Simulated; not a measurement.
# How settings change the result for twisted Ti3C2O2 MXene bilayer, 38.21° (98 atoms), part 2 of 2

Aim: see how far forces and energy of twisted Ti3C2O2 MXene bilayer, 38.21° (98 atoms) move when the settings change, and what each change costs. A setting counts as converged where the r.m.s. difference of forces stays under 1 % of the r.m.s. force.

Kohn-Sham DFT, PBE+D3(BJ), PAW (set soft_2), plane waves.

The cell: 42 Ti, 28 C and 28 O. The main run has no spin polarisation.

So far. Step 3 (Accuracy low): Forces differ from the reference by 0 meV/Å r.m.s., 2.0e-4 % of their size. The change had no effect here: energy, forces and cycles are those of the reference. Step 4 (Γ point alone): Forces differ from the reference by 227 meV/Å r.m.s., 91 % of their size, far over a tolerance of 1 %; the energy by +33 meV/atom. The setting is coarser than the default on purpose.

**5. Cutoff 250 eV**

The basis is cut, and this run measures the price in accuracy. It goes from 420 to 250 eV.

File input.yaml:

```yaml
crystal:
  lattice:
    - [8.0431, 0.0, 0.0]
    - [-4.02155, 6.96553, 0.0]
    - [0.0, 0.0, 30.65]
  atoms:
    [... the 98 atom lines of step 2 ...]
kpoints:
  mp_grid: { grid: [2, 2, 1] }
hamiltonian:
  xc: pbe
  dispersion: d3bj
scf:
  occupations: { method: fermi_dirac, width: 0.025 }
output:
  forces: true
  populations: true
  dos:
    method: { smearing: { sigma: 0.1 } }
    de: 0.1
    projected:
      site_lists:
        C: [C]
        O: [O]
        Ti: [Ti]
        layer_1: [0, 1, 2, 3, 4, 5, 6, 7, 8, 9, 10, 11, 12, 13, 14, 15, 16, 17, 18, 19, 20, 21, 22, 23, 24, 25, 26, 27, 28, 29, 30, 31, 32, 33, 34, 35, 36, 37, 38, 39, 40, 41, 42, 43, 44, 45, 46, 47, 48]
        layer_2: [49, 50, 51, 52, 53, 54, 55, 56, 57, 58, 59, 60, 61, 62, 63, 64, 65, 66, 67, 68, 69, 70, 71, 72, 73, 74, 75, 76, 77, 78, 79, 80, 81, 82, 83, 84, 85, 86, 87, 88, 89, 90, 91, 92, 93, 94, 95, 96, 97]
  eigenvalues: true
basis:
  ecutwfc: "250 eV"
```

On the command line:

```console
$ dft run input.yaml --threads 4 --pin off --max-ram 8192MiB --backend cpu --events-out ev --progress --plain --runs-dir out
```

Numbers of over 12 decimals in the logs are rounded to 6 here.

The log of the run:

```text
Warning: basis.ecutwfc = 250 eV is below the records' recommended 420 eV, and the density's cutoff is lower with it unless basis.ecutrho_ratio is high enough to keep the records' density cutoff: compare with a run at a higher cutoff
[...]
Crystal: 98 atoms, lattice volume = 1717.150 Å³
Basis set: ecut = 250 eV, 15445 PW (Γ), exchange–correlation on 90×90×320 points (8 copies of the dense FFT grid, shifted against one another)
Bands: 490, of which v1, the nominal top of the filled ones, is band 392 counted from 1 (391 counted from 0)
Symmetry: 1 space group operations
[...]
k-points: 4
[...]
SCF iter   1: F=—  HF=-127921.124112 eV  |F-HF|=—  |Δ(HF+E_count)|=         —  Δρ=3.49e-2  dr2=8.44e0  ethr=1.77e-3  ⟨swp⟩=6.0  Hψ=7958  notcnv=0  defer=242
[...]
SCF iter  12: F=-127918.213304 eV  HF=-127918.213304 eV  |F-HF|=1.54e-7  |Δ(HF+E_count)|=   4.99e-7  Δρ=9.92e-7  dr2=6.15e-8  ethr=1.28e-11  ⟨swp⟩=13.5  Hψ=10081  notcnv=0
SCF 1 converged in 12 iterations: F = -127918.213304 eV  dr2 = 6.15e-8
[...]
SCF converged after 12 iterations
Free energy (F): -127918.213304 eV
[...]
Internal energy: -127918.161927 eV  (E = F + TS)
E sigma→0 (E₀):  -127918.187616 eV
Entropy (-TS):   -0.051376 eV (-0.524 meV/atom)
Fermi energy:    5.105176 eV
[...]
--- Forces (eV/Å), atoms counted from 1 ---
  atom   1  Ti    -0.03102949     0.25846255    -0.07154402
  atom   2  C      0.11039520     0.04871892    -0.58747469
  atom   3  C      0.17017558    -0.05715872     0.38902065
  atom   4  Ti     0.19103604    -0.09186798     0.76739453
  atom   5  Ti    -0.10102467     0.16814517    -0.35650572
  atom   6  O     -0.03695881    -0.20618778    -0.25551441
  atom   7  O      0.13940977    -0.15609499     0.20029991
  atom   8  Ti     0.10913082    -0.06588058    -0.21399509
  atom   9  C     -0.04028838     0.15431043    -0.46481269
  atom  10  C      0.03273962     0.07791291     0.62433111
  atom  11  Ti     0.03078606    -0.21982030     0.55904910
  atom  12  Ti     0.10531802    -0.07378298    -0.69106057
  atom  13  O     -0.05820735    -0.23235156    -0.37466636
  atom  14  O     -0.01140485    -0.06655030     0.63774221
[...]
atom  97  O     -0.08023570     0.23228451    -0.32542488
  atom  98  O      0.10928552     0.01767955     0.49114783
  max |Σ_I F_I| component: 2.35e-4 eV/Å
--- Band table (eV) ---
[...]
--- Löwdin populations: 98 sites ---
  site symbol       q [e]
     0     Ti     11.1658
     1      C      4.8260
     2      C      4.8299
[...]
97      O      6.6153
  spilling = 0.002990 (of n_electrons = 784.000000)
```

Run time: 1.8 min. Hardware: 4 threads of Arm Neoverse V2, shared host; peak memory 5.7 GiB; 6.9 min of CPU time.

The program notes that the cutoff lies under the one recommended for these potentials.

Forces differ from the reference by 243 meV/Å r.m.s., 98 % of their size, far over a tolerance of 1 %; the energy by +1107 meV/atom. The setting is coarser than the default on purpose.

**6. What each setting buys**

Differences are against the plane-wave reference (Kohn-Sham DFT, PBE+D3(BJ), PAW (set soft_2), plane waves), whose r.m.s. force component is 0.249 eV/Å. Energies are set beside the reference only for runs with its functional, potentials and electron count. Times are for 4 threads of Arm Neoverse V2, shared host. The reference's time includes ELF and grids, which some other runs skip.

| run | Δ force, r.m.s. (meV/Å) | share of r.m.s. force (%) | Δ energy (meV/atom) | cycles | time | host memory (GiB) |
| --- | --- | --- | --- | --- | --- | --- |
| reference | - | - | - | 12 | 3.7 min | 5.5 |
| accuracy low | 0 | 2.0e-4 | 0 | 12 | 3.5 min | 5.5 |
| Γ point alone | 227 | 90.9 | 32.5 | 12 | 39 s | 2.5 |
| cutoff 250 eV | 243 | 97.6 | 1107 | 12 | 1.8 min | 5.7 |

**7. What the reference run shows**

With the settings judged, the reference run is read for its physics.

Length of the force by element:

| element | coordination | atoms | mean length of the force (eV/Å) | spread | least | most |
| --- | --- | --- | --- | --- | --- | --- |
| C | all | 28 | 0.607 | 0.128 | 0.387 | 0.881 |
| O | all | 28 | 0.266 | 0.150 | 0.046 | 0.617 |
| Ti | all | 42 | 0.321 | 0.115 | 0.116 | 0.570 |

Löwdin charges by element (they lack the spilled electrons, 0.027 e an atom on average):

| element | coordination | atoms | mean charge (e) | spread | least | most |
| --- | --- | --- | --- | --- | --- | --- |
| C | all | 28 | -0.849 | 0.002 | -0.853 | -0.844 |
| O | all | 28 | -0.605 | 0.005 | -0.612 | -0.591 |
| Ti | all | 42 | 1.03 | 0.123 | 0.856 | 1.13 |

By region:

| region | atoms | mean length of the force (eV/Å) |
| --- | --- | --- |
| layer 1 | 49 | 0.392 |
| layer 2 | 49 | 0.382 |

States in the cell by windows of 0.5 eV, zero at the Fermi level; the larger projections on atomic orbitals stand beside the total:

| from (eV) | to (eV) | total | layer 1 | layer 2 | Ti d | O p | C p | C s |
| --- | --- | --- | --- | --- | --- | --- | --- | --- |
| -10 | -9.5 | 22.6 | 11.2 | 11.4 | 5.3 | 0.2 | 0.3 | 14.7 |
| -9.5 | -9 | 8.9 | 4.4 | 4.4 | 1.6 | 0.0 | 0.0 | 6.8 |
| -9 | -6.5 | 0.0 | 0.0 | 0.0 | 0.0 | 0.0 | 0.0 | 0.0 |
| -6.5 | -6 | 2.9 | 1.5 | 1.4 | 0.8 | 1.0 | 0.7 | 0.0 |
| -6 | -5.5 | 6.1 | 3.4 | 2.7 | 1.6 | 3.1 | 0.9 | 0.1 |
| -5.5 | -5 | 43.5 | 21.5 | 21.8 | 10.6 | 24.3 | 4.9 | 0.4 |
| -5 | -4.5 | 33.1 | 17.4 | 15.5 | 8.7 | 18.5 | 4.2 | 0.3 |
| -4.5 | -4 | 73.3 | 35.7 | 37.1 | 16.4 | 43.1 | 10.0 | 0.7 |
| -4 | -3.5 | 27.8 | 13.5 | 14.0 | 6.2 | 13.0 | 6.6 | 0.5 |
| -3.5 | -3 | 23.1 | 11.4 | 11.5 | 7.5 | 6.1 | 8.5 | 0.0 |
| -3 | -2.5 | 24.7 | 12.2 | 12.2 | 9.0 | 4.3 | 10.4 | 0.1 |
| -2.5 | -2 | 38.2 | 18.9 | 19.0 | 13.7 | 8.0 | 15.1 | 0.4 |
| -2 | -1.5 | 28.8 | 14.2 | 14.3 | 10.0 | 4.8 | 13.0 | 0.2 |
| -1.5 | -1 | 17.5 | 8.6 | 8.7 | 5.0 | 3.1 | 8.8 | 0.1 |
| -1 | -0.5 | 14.0 | 6.9 | 7.0 | 4.6 | 2.3 | 6.7 | 0.0 |
| -0.5 | 0 | 1.9 | 0.9 | 0.9 | 0.9 | 0.5 | 0.4 | 0.0 |
| 0 | 0.5 | 6.0 | 3.0 | 2.9 | 4.0 | 1.1 | 0.8 | 0.0 |
| 0.5 | 1 | 17.7 | 8.8 | 8.8 | 12.9 | 1.9 | 2.6 | 0.1 |
| 1 | 1.5 | 23.9 | 12.0 | 11.6 | 19.9 | 1.9 | 1.5 | 0.2 |
| 1.5 | 2 | 24.4 | 12.2 | 12.0 | 21.1 | 1.6 | 1.2 | 0.1 |

The curve was stored every 0.10 eV, coarse against its broadening of 0.08 eV, so these counts are rough.

Between -26 and -10 eV lie 80 more states.

The stored curve holds about 447 of the 784 electrons; the rest, give or take the few that broadening carries across the Fermi level, lie in deeper levels below its range.

The levels nearest the highest filled one (over half full), pooled over k-points and spins:

| level less the highest filled one (eV) | occupation |
| --- | --- |
| -0.0282 | 1.70 |
| -0.019 | 1.59 |
| -0.0177 | 1.57 |
| -0.0098 | 1.46 |
| -0.0073 | 1.42 |
| 0 | 1.29 |
| 0.0161 | 0.976 |
| 0.402 | 0 |
| 0.415 | 0 |
| 0.416 | 0 |
| 0.441 | 0 |
| 0.443 | 0 |

Planar average of the electrostatic potential energy along the normal, with the Fermi level as zero, after a running mean with a triangular window 4 Å wide at its base:

| height (Å) | potential energy (eV) |
| --- | --- |
| 0.0 | 5.98 |
| 0.9 | 5.98 |
| 1.7 | 5.98 |
| 2.6 | 5.98 |
| 3.5 | 5.98 |
| 4.4 | 5.90 |
| 5.3 | 4.73 |
| 6.1 | 0.91 |
| 7.0 | -4.73 |
| 7.8 | -8.45 |
| 8.7 | -8.97 |
| 9.6 | -8.52 |
| 10.5 | -8.67 |
| 11.4 | -8.63 |
| 12.2 | -9.05 |
| 13.1 | -8.57 |
| 13.9 | -4.99 |
| 14.8 | 0.00 |
| 15.8 | 0.54 |
| 16.6 | -4.12 |
| 17.5 | -8.19 |
| 18.3 | -9.04 |
| 19.2 | -8.65 |
| 20.0 | -8.64 |
| 20.9 | -8.53 |
| 21.9 | -8.95 |
| 22.7 | -8.72 |
| 23.6 | -5.56 |
| 24.4 | 0.03 |
| 25.3 | 4.30 |
| 26.1 | 5.84 |
| 27.0 | 5.97 |
| 28.0 | 5.98 |
| 28.8 | 5.98 |
| 29.7 | 5.98 |
| 30.5 | 5.98 |

Valence density in the ca plane at fractional y = 0.000, with atoms of Ti and O within 0.2 Å of it. It is the smooth field of the valence electrons, not physical close to the nuclei.

Ten steps, logarithmic in the rise over the least value, from '0' (0.00 × 1e0 e/Å³) to '9' (9.56 × 1e0 e/Å³), each cell a mean:
```
00000000000000025887421224899632223688631136
00000000000000013565422223576433223456420024
00000000000000001345653222233444432233210012
00000000000000000137885322223455532211000000
00000000000000000148986322223566542111000000
00000000000000001237875222223455532211100001
00000000000000001234543322223344332222100001
00000000000000001233223343332223334433210012
00000000000000001222223444332222346543210012
00000000000000000122233454322223356632100001
00000000000000000112333443322334345421100001
00000000000000000124554332223344433221100001
00000000000000001235653222223455432222100001
00000000000000001234543222233444332232210012
00000000000000001233333333333333333332210012
00000000000000001122234554322222367642100001
00000000000000000111234565422222489852100001
00000000000000000011234565422222489852000000
00000000000000001122234554332222367642100001
00000000000000012444323333454322234454310013
00000000000000024776422224788522223577531135
00000000000000026897521125999732123689731137
```
Columns run along c (16.0 Å, from fractional 0.02 to 0.54 of the cell), rows up along a (8.0 Å). Atoms in or near the plane, at fractional coordinates: Ti at (0.34, 0.00), O at (0.45, 0.00), O at (0.23, 0.00).

ELF in the ca plane at fractional y = 0.000, with atoms of Ti and O within 0.2 Å of it. It is the smooth field of the valence electrons, not physical close to the nuclei.

Ten even steps from '0' (0.00) to '9' (0.83), each cell a mean:
```
12127978960399788412116546211127979974100000
56424899840179996225633653122113799863000000
99731356410035652258985211232133335421000000
78962111000001111489789521231477610000000000
57973100000000001598579732221565720000000000
88962122100002211489888511221467611100000000
98621245310024531148985211353233224310000000
54111135410036522213541112688411266520000000
31145324310034325521221014899842355420000000
53256311100012125632442126999731122100000000
87333100000000012335886336898421000000000000
99621011000001110148997423564245200000000000
99841244200024431279997211231256412210000000
99731366410035652258985110232123235420000000
76311145410035521125762112587311145420000000
32256412200012136641331125899841133210000000
21576720000000167662121148867973111000000000
21576720000000166662232258867972100000000000
32256422200012236641331126889841233210000000
32112478730158752111321343478523688742000000
12115999950289997212214666223226999973100000
01127847960399569411116316301137847984100000
```
Columns run along c (16.0 Å, from fractional 0.38 to 0.90 of the cell), rows up along a (8.0 Å). Atoms in or near the plane, at fractional coordinates: O at (0.45, 0.00), Ti at (0.66, 0.00), O at (0.77, 0.00), O at (0.55, 0.00).

Mean Löwdin charges: C -0.85, O -0.61, Ti +1.03 e (they miss 0.34 % of the electrons, so they add up to more than the cell's charge). Within 0.4 eV of the Fermi level the largest share is Ti d (55 % of the projected weight). The potential stands 5.98 eV above the Fermi level over the upper face and 5.98 eV under the lower one, a reading of the work function, with no dipole correction.

**8. Distances and neighbours**

Bonds and neighbours are counted at the geometry of the runs.

Normalised to the volume that the atoms fill. Pair distribution functions g(r), in bins of 0.2 Å:

| r (Å) | total | Ti-Ti | Ti-C | Ti-O | C-C | C-O | O-O |
| --- | --- | --- | --- | --- | --- | --- | --- |
| 1.90 | 1.83 | 0.00 | 0.00 | 7.50 | 0.00 | 0.00 | 0.00 |
| 2.10 | 3.06 | 0.00 | 12.30 | 0.17 | 0.00 | 0.00 | 0.00 |
| 2.30 | 0.07 | 0.00 | 0.29 | 0.00 | 0.00 | 0.00 | 0.00 |
| 2.50 | 0.00 | 0.00 | 0.00 | 0.00 | 0.00 | 0.00 | 0.00 |
| 2.70 | 0.55 | 0.00 | 0.00 | 0.00 | 0.00 | 3.38 | 0.00 |
| 2.90 | 0.40 | 0.00 | 0.00 | 0.00 | 0.00 | 2.33 | 0.25 |
| 3.10 | 3.94 | 10.57 | 0.00 | 0.00 | 14.35 | 0.00 | 10.20 |
| 3.30 | 0.00 | 0.00 | 0.00 | 0.00 | 0.00 | 0.00 | 0.00 |
| 3.50 | 0.28 | 0.00 | 0.00 | 0.97 | 0.00 | 0.00 | 0.53 |
| 3.70 | 1.62 | 0.00 | 4.32 | 2.15 | 0.00 | 0.00 | 0.47 |
| 3.90 | 0.21 | 0.00 | 0.63 | 0.23 | 0.00 | 0.00 | 0.00 |
| 4.10 | 0.55 | 0.00 | 0.00 | 0.27 | 0.00 | 2.61 | 0.73 |
| 4.30 | 0.58 | 2.10 | 0.00 | 0.00 | 2.38 | 0.00 | 0.00 |
| 4.50 | 0.48 | 0.00 | 0.00 | 1.84 | 0.00 | 0.00 | 0.32 |
| 4.70 | 1.20 | 0.06 | 0.73 | 4.14 | 0.00 | 0.00 | 0.00 |
| 4.90 | 1.75 | 0.18 | 6.89 | 0.03 | 0.00 | 0.02 | 0.27 |
| 5.10 | 0.96 | 0.00 | 0.00 | 0.22 | 0.00 | 5.29 | 0.51 |
| 5.30 | 1.88 | 5.49 | 0.00 | 0.15 | 6.40 | 0.30 | 3.25 |
| 5.50 | 0.16 | 0.40 | 0.00 | 0.14 | 0.00 | 0.20 | 0.18 |
| 5.70 | 0.10 | 0.06 | 0.00 | 0.13 | 0.00 | 0.18 | 0.35 |
| 5.90 | 0.33 | 0.15 | 0.02 | 0.18 | 0.00 | 1.40 | 0.30 |
| 6.10 | 0.87 | 2.00 | 0.12 | 0.11 | 2.41 | 0.26 | 2.50 |
| 6.30 | 0.97 | 0.26 | 0.21 | 3.45 | 0.00 | 0.16 | 0.00 |
| 6.50 | 1.29 | 0.10 | 4.25 | 0.62 | 0.00 | 0.36 | 0.20 |
| 6.70 | 0.85 | 0.21 | 0.19 | 0.28 | 0.18 | 3.96 | 0.38 |
| 6.90 | 1.14 | 2.45 | 0.09 | 1.77 | 1.73 | 0.34 | 0.46 |
| 7.10 | 0.85 | 0.08 | 2.27 | 1.10 | 0.00 | 0.01 | 0.11 |
| 7.30 | 0.33 | 0.22 | 0.30 | 0.17 | 0.12 | 1.04 | 0.00 |

Bonds by pair of elements; cutoffs follow the first minimum of g(r), held within bounds set by covalent radii, and pairs that aren't listed don't count as bonded (cutoffs were set anew for this text, so counts can differ from the run's own analysis):

| pair A-B | cutoff (Å) | bonds | mean length (Å) | spread (Å) | shortest (Å) | B about A | A about B |
| --- | --- | --- | --- | --- | --- | --- | --- |
| Ti-C | 2.58 | 168 | 2.17 | 0.015 | 2.13 | 4 | 6 |
| Ti-O | 2.38 | 84 | 1.97 | 0.015 | 1.94 | 2 | 3 |

How many atoms have how many bonded neighbours:

| element | mean | 3 | 6 |
| --- | --- | --- | --- |
| C | 6 | 0 | 28 |
| O | 3 | 28 | 0 |
| Ti | 6 | 0 | 42 |

By these cutoffs all C atoms have 6, all O atoms have 3 and all Ti atoms have 6 bonded neighbours.

A closer look about C66, which bears the longest force: 10 atoms, nearest first, numbered in the order of the input, with positions taken from that point.

| atom | x | y | z | distance (Å) | bonds | Löwdin charge (e) | Fx | Fy | Fz (eV/Å) |
| --- | --- | --- | --- | --- | --- | --- | --- | --- | --- |
| C66 | 0.00 | 0.00 | 0.00 | 0.00 | 6 | -0.85 | -0.27 | 0.18 | 0.82 |
| Ti64 | 1.68 | -0.33 | 1.28 | 2.14 | 6 | 0.86 | 0.48 | 0.26 | 0.16 |
| Ti68 | 0.55 | -1.64 | -1.26 | 2.14 | 6 | 1.11 | 0.15 | 0.01 | -0.40 |
| Ti61 | 1.14 | 1.34 | -1.26 | 2.16 | 6 | 1.11 | 0.10 | -0.03 | -0.38 |
| Ti85 | -1.16 | -1.32 | 1.28 | 2.17 | 6 | 0.86 | -0.15 | 0.06 | 0.24 |
| Ti82 | -1.75 | 0.34 | -1.25 | 2.17 | 6 | 1.11 | 0.15 | 0.08 | -0.39 |
| Ti78 | -0.59 | 1.68 | 1.29 | 2.20 | 6 | 0.86 | 0.00 | -0.16 | -0.02 |
| O70 | 1.72 | -0.32 | -2.17 | 2.79 | 3 | -0.61 | -0.04 | -0.04 | -0.02 |
| O91 | -1.17 | -1.32 | -2.17 | 2.79 | 3 | -0.60 | -0.04 | 0.00 | -0.02 |
| O84 | -0.59 | 1.69 | -2.16 | 2.81 | 3 | -0.61 | 0.02 | -0.15 | -0.09 |

The column of bonds counts only the pairs Ti-C within 2.58 Å, Ti-O within 2.38 Å; other neighbours, such as metal atoms beside each other in a compound, aren't counted, and periodic images can show an atom twice.

**9. Summary of results**

| Item | Value |
| --- | --- |
| free energy per atom | -1306.3953 eV/atom |
| r.m.s. force component | 0.2493 eV/Å |
| potential in mid-vacuum, over the Fermi level | 5.98 eV |
| wall time of the 4 DFT runs | 9.6 min |

What this shows: No finished run tests a higher cutoff or a denser k-mesh on its own, so convergence there is open, and in a cell without a clear gap sampling can be the largest error. Of the numerical variants, Γ point alone (91 %) and cutoff 250 eV (98 %) lie over 1 %. Accuracy low had no effect here: forces stay within 0.002 meV/Å and the energy within 0.002 meV/atom.

7 levels are partly filled, by over 2 % (on the run's k-points): no clear gap opens at this level. Levels of broken or missing bonds inside a gap of the host would look the same. The potential stands 5.98 eV above the Fermi level over the upper face and 5.98 eV under the lower one, a reading of the work function, with no dipole correction. Counting bonds as in the table, all C atoms have 6, all O atoms have 3 and all Ti atoms have 6 bonded neighbours.

What to keep in mind: The geometry was built by rule, was displaced at random and isn't relaxed at this level: its force components are 0.25 eV/Å r.m.s.

[Logs are printed without paths, hosts, clocks, repeated set-up lines and the standing remarks that a program may print on its own settings, such as how far it seeks lower states.]

[Hosts, paths, dates, database ids (printed as entryN), source tags and the programs' standing remarks are cut or masked in the printed files.]
